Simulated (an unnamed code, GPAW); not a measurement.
# BaS (110), 5 units: simulated STM images, part 2 of 4

Aim: Tersoff-Hamann images of BaS (110), 5 units at several biases.

GPAW 26.7.0 and the unnamed code; unnamed-code plane waves; layer without images along its normal, relaxation of atoms and in-plane cell (the session's first sound run).

So far. Step 2 (Relaxing the atoms): The relaxation lowered the energy of the cell by 0.289 eV.

### Step 3. The slab's potential

The work function is the vacuum plateau of the electrostatic potential less the Fermi level; a dipole layer lets the two faces have plateaus of their own.

This step: GPAW, PAW setups; slab in vacuum (GPAW 26.7.0).

The cell differs from the one that the last finished run ended in (c 41.874 → 26.749 Å).

run.py reads:

```python
import json
import numpy as np
from ase import Atoms
from ase.dft.stm import STM
from gpaw import GPAW, PW

slab = Atoms(
    ['Ba', 'S', 'Ba', 'S', 'Ba', 'S', 'Ba', 'S', 'Ba', 'S'],
    positions=[
        [2.34344, 3.11470, 9.00300],
        [2.34344, -0.00000, 9.00000],
        [0.00000, 0.00000, 11.04830],
        [0.00000, 3.11470, 11.03857],
        [2.34344, 3.11470, 13.37458],
        [2.34344, 0.00000, 13.37458],
        [-0.00000, 0.00000, 15.70086],
        [-0.00000, 3.11470, 15.71059],
        [2.34344, 3.11470, 17.74616],
        [2.34344, -0.00000, 17.74916]],
    cell=[[4.68687, -0.0, -0.0], [-0.0, 6.2294, -0.0], [-0.0, -0.0, 26.7492]],
    pbc=[True, True, False])

slab.calc = GPAW(mode=PW(400), xc='PBE', kpts={'size': (6, 5, 1), 'gamma': True},
                 occupations={'name': 'fermi-dirac', 'width': 0.05}, nbands='160%',
                 convergence={'density': 1e-05}, maxiter=200,
                 poissonsolver={'dipolelayer': 'xy'},
                 symmetry={'tolerance': 1e-3}, txt='slab.txt')
result = {}
energy = slab.get_potential_energy()
fermi = slab.calc.get_fermi_level()
v = slab.calc.get_electrostatic_potential().mean((0, 1)) - fermi
n = slab.calc.get_pseudo_density().mean((0, 1))
L = slab.cell[2, 2]
z = np.arange(len(v)) * L / len(v)
low, high = slab.positions[:, 2].min(), slab.positions[:, 2].max()
below, above = np.interp([low - 6.8, high + 6.8], z, v)
slopes = [np.interp(x, z, np.gradient(v, z)) for x in (low - 6.8, high + 6.8)]
eps = np.array([[slab.calc.get_eigenvalues(k, s) for k in range(len(slab.calc.get_ibz_k_points()))]
                for s in range(slab.calc.get_number_of_spins())]) - fermi
top, bottom = eps[eps < 0].max(), eps[eps > 0].min()
dipole = slab.get_dipole_moment()[2]
print(f'energy {energy:.4f} eV, Fermi level {fermi:.4f} eV, dipole {dipole:.5f} e A')
print(f'potential 6.8 A off the faces, from the Fermi level: lower {below:.4f} eV, upper {above:.4f} eV')
print(f'slope of the potential there: lower {slopes[0]:.5f}, upper {slopes[1]:.5f} eV/A')
print(f'nearest levels on the mesh: {top:.4f} and {bottom:.4f} eV')
print('magnetic moment', round(slab.get_magnetic_moment(), 3))
result.update(energy=energy, fermi=fermi, dipole=dipole, below=below, above=above, slopes=slopes, edges=[top, bottom],
              z=z.tolist(), v=v.tolist(), n=n.tolist(), positions=slab.positions.tolist(),
              forces=slab.get_forces(apply_constraint=False).tolist(), moments=slab.get_magnetic_moments().tolist())

# Images need the states of the whole zone, up to time reversal
slab.calc = slab.calc.fixed_density(symmetry={'point_group': False}, txt='states.txt',
                                    convergence={'bands': 'CBM+1.3'})
stm = STM(slab)
result['stm'] = []
for bias in [-1.0, 1.0]:
    height = high + 4.0
    current = stm.get_averaged_current(bias, height)
    x, y, h = stm.scan(bias, current)
    i, f = divmod(height / L * stm.ldos.shape[2], 1)
    I = abs((1 - f) * stm.ldos[:, :, int(i)] + f * stm.ldos[:, :, int(i) + 1])
    print(f'bias {bias} V: mean current at 4.0 A {current:.4e}, corrugation {np.ptp(h):.4f} A')
    result['stm'].append(dict(bias=bias, current=current, h=(h - high).tolist(), I=I.tolist()))
json.dump(result, open('result.json', 'w'))
```

The run is started by

```console
$ OMP_NUM_THREADS=1 OPENBLAS_NUM_THREADS=1 python run.py
```

The log of the run:

```text
energy -48.4728 eV, Fermi level 0.9967 eV, dipole -0.00184 e A
potential 6.8 A off the faces, from the Fermi level: lower 2.8271 eV, upper 2.8386 eV
slope of the potential there: lower -0.00001, upper 0.00001 eV/A
nearest levels on the mesh: -0.9702 and 0.9281 eV
magnetic moment 0.0
bias -1.0 V: mean current at 4.0 A 3.5540e-07, corrugation 1.6942 A
bias 1.0 V: mean current at 4.0 A 2.9233e-06, corrugation 3.2444 A
```

Numbers from this step:

| Quantity | Value |
| --- | --- |
| dipole along the normal | -0.001837 e·Å |
| levels nearest the Fermi level on the mesh | -0.9702, 0.9281 eV from the Fermi level |
| upper work function | 2.839 eV |
| lower work function | 2.827 eV |
| corrugation -1 | 1.694 Å |
| upper ionisation energy | 3.809 eV |

Electrostatic potential energy of an electron (without an applied field's), less the Fermi level, planar mean against z:

```tsv
z (Å)	electrostatic potential energy of an electron (without an applied field's), less the Fermi level, planar mean (eV)
0.0	2.83
0.5	2.83
1.0	2.83
1.5	2.83
2.0	2.83
2.5	2.83
3.0	2.83
3.5	2.83
4.0	2.83
4.5	2.83
5.0	2.83
5.5	2.82
6.0	2.81
6.5	2.78
7.0	2.66
7.5	2.27
8.0	0.659
8.5	-5.85
9.0	-15.5
9.5	-6.25
10.0	-1.11
10.5	-5.32
11.0	-15.3
11.5	-7.03
12.0	-0.334
12.5	-0.854
13.0	-9.00
13.5	-14.5
14.0	-3.73
14.5	0.131
15.0	-2.53
15.5	-13.0
16.0	-11.0
16.5	-1.97
17.0	-2.40
17.5	-12.1
18.0	-11.8
18.5	-1.55
19.0	1.75
19.5	2.54
20.0	2.75
20.5	2.81
21.0	2.83
21.5	2.84
22.0	2.84
22.5	2.84
23.0	2.84
23.5	2.84
24.0	2.84
24.5	2.84
25.0	2.84
25.5	2.84
26.0	2.84
26.5	2.84
```

The pseudo valence density, planar mean oscillates, so the rows of the table below give means over windows of 1 Å about each position, cut where the curve ends. Its maxima inside the range that stand out by 2 % of the span (Å: e/Å³): 8.6: 0.299, 9.4: 0.317, 10.7: 0.320, 11.3: 0.311, 13.1: 0.311, 13.7: 0.311, 15.4: 0.311, 16.0: 0.320, 17.3: 0.317, 18.2: 0.299. Its minima: 9.0: 0.265, 10.1: 0.190, 11.1: 0.273, 12.2: 0.123, 13.3: 0.275, 14.6: 0.123, 15.6: 0.273, 16.7: 0.190, 17.8: 0.265.

Pseudo valence density, planar mean against z; means over each step:

```tsv
z (Å)	pseudo valence density, planar mean (e/Å³)
4	6.2e-6
5	6.1e-5
6	6.1e-4
7	0.00757
8	0.123
9	0.291
10	0.237
11	0.295
12	0.185
13	0.266
14	0.234
15	0.222
16	0.285
17	0.248
18	0.273
19	0.0686
20	0.00384
21	3.4e-4
22	3.5e-5
23	3.5e-6
```

Tip height over the top atom over a1 and a2. Sample bias -1 V, constant current at the mean current 4.0 Å over the top atom.

Values in Å, 12 rows by 16 columns, each cell a mean:
```
3.61 3.73 3.92 4.07 4.20 4.27 4.34 4.37 4.38 4.37 4.32 4.26 4.15 4.03 3.85 3.68
3.54 3.66 3.86 4.01 4.14 4.22 4.29 4.32 4.33 4.31 4.26 4.21 4.10 3.98 3.78 3.62
3.39 3.53 3.75 3.90 4.04 4.12 4.19 4.22 4.23 4.21 4.17 4.10 3.99 3.86 3.66 3.48
3.20 3.36 3.59 3.76 3.90 3.99 4.06 4.09 4.10 4.09 4.04 3.97 3.85 3.72 3.50 3.31
2.97 3.16 3.42 3.59 3.75 3.84 3.91 3.95 3.96 3.94 3.89 3.82 3.69 3.55 3.32 3.10
2.79 3.02 3.31 3.49 3.66 3.76 3.84 3.87 3.88 3.87 3.81 3.74 3.60 3.45 3.20 2.95
2.85 3.06 3.35 3.52 3.68 3.78 3.85 3.89 3.90 3.89 3.83 3.76 3.62 3.48 3.24 3.00
3.06 3.24 3.49 3.65 3.81 3.90 3.97 4.00 4.02 3.99 3.95 3.88 3.75 3.62 3.39 3.18
3.29 3.43 3.66 3.82 3.96 4.05 4.12 4.15 4.16 4.14 4.09 4.03 3.91 3.78 3.57 3.38
3.45 3.58 3.80 3.95 4.08 4.17 4.23 4.26 4.27 4.26 4.21 4.15 4.03 3.91 3.72 3.54
3.58 3.69 3.89 4.04 4.18 4.25 4.31 4.35 4.36 4.34 4.29 4.23 4.13 4.01 3.81 3.65
3.62 3.74 3.94 4.08 4.21 4.28 4.35 4.38 4.39 4.38 4.33 4.27 4.17 4.05 3.86 3.70
```
Columns: a1 from 0 to 0.958; rows upwards: a2 from 0 to 0.967.

Local density of states summed over the bias window over a1 and a2. Sample bias -1 V, constant height 4.0 Å over the top atom.

Ten even steps from '0' (1.02 × 1e-7 arbitrary) to '9' (8.94 × 1e-7 arbitrary), each cell a mean:
```
111234567899999876543211
111234567889998876543211
011223456778887765432211
001123445667776654432110
001122344556665544322110
000112233445554433221100
000011223334443332211000
000011122233333222111000
000001112222222221110000
000000111222222211100000
000000111222222211100000
000000111222222211100000
000001112222222221110000
000001122223332222110000
000011223333433332211000
000112233444444433221100
000112334555555543321100
001123345666766654332110
011223456777777765432211
111234567788988776543211
111234567899999876543211
111234567899999876543211
```
Columns: a1 from 0 to 0.958; rows upwards: a2 from 0 to 0.967.

The layer is gapped, so the Fermi level lies somewhere inside the gap, set by smearing and numerics, and these work functions are no property of the material; the band edges below the vacuum level are. The potential is flat to 6.9e-6 eV/Å where it is read, so the vacuum is wide enough. The geometry is the other program's minimum; here the largest force on a free atom is 0.047 eV/Å. At 1 V the search found no usable constant-current contour near the set height, so the printed corrugation is no image; it is left out.

(Continued in part 3 of 4.)

[Logs are printed without paths, hosts, clocks, repeated set-up lines and the standing remarks that a program may print on its own settings, such as how far it seeks lower states.]

[Hosts, paths, dates, database ids (printed as entryN), source tags and the programs' standing remarks are cut or masked in the printed files.]
